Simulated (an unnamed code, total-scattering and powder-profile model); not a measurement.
# Cell from a noisy scan: Na3Be3P2

Simulated profile: kinematic lines, pseudo-Voigt shape with a Gaussian part from the instrument and a Lorentzian part 0.9λ/(D cos θ) + 4ε tan θ from the sample; no absorption or asymmetry.

Set-up: Cu Kα1 X-rays, λ = 1.5406 Å; 10° to 75° in steps of 0.02°; instrument width H² = U tan²θ + V tan θ + W with U = 0.0197, V = -0.00761, W = 0.0118 deg²; strongest peak 30000 counts, Poisson noise, background 0.5 % of it at low angle. The phase is pure Na3Be3P2. A made-up structure: cell and coordinates come from a PBE relaxation of a made-up starting structure. Peaks picked from the smoothed scan:

```csv
2θ (°),height,FWHM (°)
14.571,0.8,0.211
20.828,2.6,0.198
22.497,15.2,0.203
28.237,30.0,0.204
29.399,15.8,0.200
31.920,49.8,0.207
35.445,100.0,0.211
38.515,12.5,0.210
40.276,17.2,0.212
41.461,4.7,0.199
44.825,13.0,0.207
45.921,13.6,0.194
46.696,38.1,0.221
48.436,5.9,0.219
54.719,2.3,0.221
56.419,1.1,0.221
58.400,8.9,0.232
59.305,4.4,0.228
61.005,6.4,0.165
61.433,9.4,0.253
63.640,11.4,0.244
65.676,1.7,0.222
66.900,4.8,0.242
70.213,4.7,0.240
71.622,7.5,0.248
72.577,11.9,0.266
```

Picked widths are read at half the prominence, so those of peaks with close neighbours or at the end of the range are artefacts.

Q: What cell do the peaks give, and how far can it be trusted?

On hexagonal axes (1/d² = 4(h² + hk + k²)/(3a²) + l²/c²) the peaks free of neighbours at other d are 22.497° = 012, 28.237° = 104, 29.399° = 006, 31.920° = 015, 35.445° = 110, 38.515° = 113, 40.276° = 107, 41.461° = 021, 44.825° = 018, 45.921° = 024, 46.696° = 116, 48.436° = 205, 54.719° = 027, 58.400° = 208, 63.640° = 300, 66.900° = 217, 70.213° = 128, 72.577° = 1 1 12. Least squares on the picked positions gives a = 5.0611 Å, c = 18.2125 Å, r.m.s. 0.0029° in 2θ. The other picked peaks are weak, overlap or lie at the end of the range, and are left out of the fit.

The simulation used a = 5.0611 Å, c = 18.2124 Å in R-3m, with crystallites of 60 nm and microstrain 0.0002; 32 lines above 0.2 % of the strongest lie in the range and 26 maxima were picked. The fitted edges miss the true ones by up to 0.0001 Å.

All indices obey -h+k+l=3n, so the lattice is rhombohedrally centred (R). The space group sets no further condition on zones or rows. Absences alone leave R3, R-3, R32, R3m and R-3m; intensities must choose among them.

Cost of the run (unnamed code, cell relaxation, PBE, Na3Be3P2, 8 atoms, k-mesh 7×7×7, cutoff 420 eV): 19 s of wall time on 4 threads of Arm Neoverse V1, shared host.

[Logs are printed without paths, hosts, clocks, repeated set-up lines and the standing remarks that a program may print on its own settings, such as how far it seeks lower states.]

[A formula made up here can match a known compound.]
